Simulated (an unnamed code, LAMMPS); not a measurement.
# Glassy 58ZnO-42GeO2 (mol %) (104 atoms) in motion, part 3 of 3

How do the atoms of glassy 58ZnO-42GeO2 (mol %) (104 atoms) move, and what local order do they keep?

unnamed code; Kohn-Sham DFT, PBE, PAW (set soft_2), plane waves.

The cell: 25 Zn, 18 Ge and 61 O. The quench rate of 200 K/ps far exceeds what a furnace or splat quench reaches. The network of bonds at the start is that of the classical potential that made the cell. Only the Γ point is sampled, in a cell whose shortest periodic width is 11 Å.

So far, density (g/cm³): step 4 (structure statistics late in the run) 4.52.

### 5. Single point at the last frame (continued)

The levels nearest the highest filled one (over half full), pooled over k-points and spins:

```
level less the highest filled one (eV)  occupation
                                 -0.28           2
                                -0.250           2
                                -0.182           2
                                -0.113           2
                               -0.0975           2
                                     0           2
                                  1.15           0
                                  2.94           0
                                  2.97           0
                                  3.07           0
                                  3.14           0
                                  3.32           0
```

ELF in the ac plane at fractional y = 0.465, with atoms of Zn and Ge and O within 0.2 Å of it. It is the smooth field of the valence electrons, not physical close to the nuclei.

Values, 13 rows by 16 columns, each cell a mean:
```
0.51 0.13 0.07 0.22 0.11 0.02 0.07 0.25 0.13 0.20 0.16 0.03 0.03 0.09 0.21 0.58
0.46 0.25 0.46 0.34 0.05 0.01 0.03 0.14 0.30 0.58 0.62 0.27 0.02 0.02 0.27 0.63
0.10 0.44 0.80 0.61 0.08 0.25 0.44 0.14 0.39 0.75 0.76 0.36 0.05 0.03 0.11 0.11
0.06 0.18 0.38 0.19 0.11 0.41 0.70 0.38 0.17 0.31 0.23 0.11 0.09 0.19 0.15 0.05
0.10 0.10 0.27 0.17 0.12 0.15 0.23 0.24 0.23 0.45 0.64 0.47 0.12 0.27 0.22 0.10
0.06 0.57 0.75 0.69 0.19 0.24 0.67 0.65 0.26 0.60 0.67 0.60 0.13 0.10 0.13 0.04
0.07 0.45 0.71 0.70 0.18 0.23 0.67 0.61 0.19 0.20 0.46 0.21 0.13 0.13 0.11 0.03
0.05 0.09 0.18 0.15 0.03 0.07 0.13 0.08 0.11 0.08 0.09 0.06 0.40 0.54 0.21 0.05
0.14 0.17 0.09 0.03 0.03 0.11 0.11 0.02 0.12 0.58 0.68 0.26 0.38 0.58 0.18 0.11
0.13 0.19 0.14 0.11 0.27 0.69 0.62 0.22 0.25 0.79 0.71 0.46 0.06 0.11 0.08 0.01
0.09 0.05 0.10 0.13 0.34 0.68 0.71 0.40 0.07 0.48 0.51 0.13 0.36 0.59 0.30 0.11
0.02 0.07 0.09 0.06 0.12 0.33 0.35 0.11 0.05 0.03 0.02 0.08 0.61 0.77 0.56 0.10
0.14 0.22 0.21 0.16 0.11 0.08 0.09 0.23 0.28 0.19 0.10 0.03 0.19 0.28 0.17 0.10
```
Columns run along a (11.3 Å), rows up along c (11.3 Å). Atoms in or near the plane, at fractional coordinates: Zn at (0.99, 0.74), Zn at (0.95, 0.27), Zn at (0.46, 0.36), Ge at (0.12, 0.95), O at (0.17, 0.54), O at (0.65, 0.59), O at (0.37, 0.21), O at (0.63, 0.28).

Electrostatic potential energy in the ac plane at fractional y = 0.465, with atoms of Zn and Ge and O within 0.2 Å of it. With pseudopotentials it is smooth inside the atoms' cores, unlike the true potential.

Values in eV, 13 rows by 16 columns, each cell a mean:
```
 -1 -28 -31  -5   9  10   9  -6 -29 -20   4   9   9   8   8   7
  3  -6 -10   5  10  11  10   2 -11 -16  -2  10  10  10  10   5
-12   2  -8   8  11  11  10   9   7 -19 -15   8   9  10   5 -13
-26   2   9   7   0   3   3   5   3   6   6   6   9  10   1 -27
  2   9  10   2 -16  -4   5  -6 -15  -2 -10   3   7   7   7   2
 10   9 -18  -9   5   7  -4  -9  -1  -3 -27  -6  -9 -18   2   9
 10   8 -13  -3  11  11  -1  -3   9  11  10   9  -2  -9   5   9
  9   9   9  10  11  10  -4 -20  -4   9  10  10   9   7   9   9
  3  10  10  10  11   9 -12 -30 -12   0  -5   8   9   6  -4 -12
 -8   9   9   8   9  -4  -8   2   7 -13 -25   7  10   7 -20 -32
  6  10   8   6   6 -19 -20   9  11  11  10  11  10   2   0  -3
 10   9   8   8   7   4   5   9  10  10  11  11   7 -16   1   9
  6  -7  -9   4   9   8   7   5  -3   1   8  10   8   4   4   8
```
Columns run along a (11.3 Å; values clipped at the 3rd and 97th percentile), rows up along c (11.3 Å). Atoms in or near the plane, at fractional coordinates: Zn at (0.99, 0.74), Zn at (0.95, 0.27), Zn at (0.46, 0.36), Ge at (0.12, 0.95), O at (0.17, 0.54), O at (0.65, 0.59), O at (0.37, 0.21), O at (0.63, 0.28).

Mean Löwdin charges: Ge +1.46, O -0.93, Zn +1.47 e (they miss 0.69 % of the electrons, so they add up to more than the cell's charge).

The surroundings of Ge28, which bears the longest force, nearest first, numbered as they follow in the input and with coordinates relative to it.

```
atom      x      y      z  distance (Å)  bonds  Löwdin charge (e)     Fx     Fy  Fz (eV/Å)
Ge28   0.00   0.00   0.00          0.00      4               1.36   2.81   0.14      -2.34
 O71  -1.36   0.00   1.01          1.69      3              -0.95  -2.38  -1.01       2.10
 O53   1.60  -0.66  -0.52          1.81      3              -0.97  -0.63   0.89       0.05
O102  -0.91  -1.18  -1.15          1.88      4              -1.01  -0.15  -0.66      -0.15
 O94   0.22   1.85   0.38          1.90      4              -0.98   0.34  -1.42       0.28
 O57   1.17  -0.45   2.07          2.42      3              -0.90   0.26  -0.15      -0.66
Zn19  -1.78   1.84   1.18          2.82      4               1.49  -0.41   0.89      -0.22
 Zn3  -2.56  -1.40   0.22          2.92      5               1.46  -0.31   0.81       0.10
 O97   0.69   1.15  -2.61          2.94      4              -0.96  -0.09  -0.15       0.90
 Zn9   2.05  -1.89   0.93          2.94      4               1.46   0.92  -0.21      -0.63
```

The column of bonds counts only the pairs O-Zn within 2.48 Å, O-Ge within 2.27 Å; other neighbours, such as metal atoms beside each other in a compound, aren't counted, and periodic images can show an atom twice.

### 6. Outcome

```json
{
  "mean temperature, second half": "530.2 K",
  "temperature swing, second half": "31.62 K",
  "slope of the conserved energy against time, by least squares": "-0.1622 meV/atom/ps",
  "free energy per atom": "-1873.9054 eV/atom",
  "pressure": "1.341 GPa",
  "r.m.s. force component": "1.015 eV/Å",
  "gap (highest filled to lowest empty level)": "1.149 eV",
  "wall time of the 2 DFT runs": "11 min"
}
```

What this shows: Over the second half of 101 fs the temperature averages 530 K, falling from about 546 to 483 K (means over the first and last quarter of that half). The conserved energy stays within 0.064 meV/atom, peak to peak. The mean temperature of 530 K lies well off the 400 K of the input, so the thermostat hasn't yet brought the run to equilibrium. The count of bonds goes from 175 in the first frame to 178 in the last, by one set of cutoffs: 3 pairs passed out of them and 6 came within. The run spans 0.10 ps, too short for its means to be equilibrium values. With the cutoffs above, all Ge atoms have 4, 59 % of O atoms have 3 and 68 % of Zn atoms have 4 bonded neighbours. Counting bonds to Ge alone, not to Zn, 26 % of the oxygens join two of these atoms and 66 % one; 8 % join none.

The highest filled and lowest empty levels differ by 1.15 eV (at Γ alone); a semilocal functional tends to put such gaps too low. In a disordered cell it changes from sample to sample, and tail or defect levels can set it.

Caveats: The network of bonds at the start is that of the classical potential that made the cell; in DFT 3 of its 175 bonded pairs passed out of the cutoffs and 6 came within them. The stress is far from hydrostatic: its diagonal is 0.3, 0.2, 3.4 GPa, compression counted positive. The pressure of a single frame lacks the kinetic term, about 0.53 GPa here.

Measured cost of this study's runs, whether or not they are used above (Zn25Ge18O61, 104 atoms), on shared hosts:

| program | run | level | k-mesh | cutoff | hardware | wall time |
| --- | --- | --- | --- | --- | --- | --- |
| unnamed code | dynamics of 101 steps | PBE | 1×1×1 | 420 eV | 4 threads of Intel Xeon 6975P-C (Granite Rapids) | 11 min |
| unnamed code | SCF and DOS | PBE | 1×1×1 | 420 eV | 4 threads of Intel Xeon 6975P-C (Granite Rapids) | 18 s |

[Logs are printed without paths, hosts, clocks, repeated set-up lines and the standing remarks that a program may print on its own settings, such as how far it seeks lower states.]

[Hosts, paths, dates, database ids (printed as entryN), source tags and the programs' standing remarks are cut or masked in the printed files.]
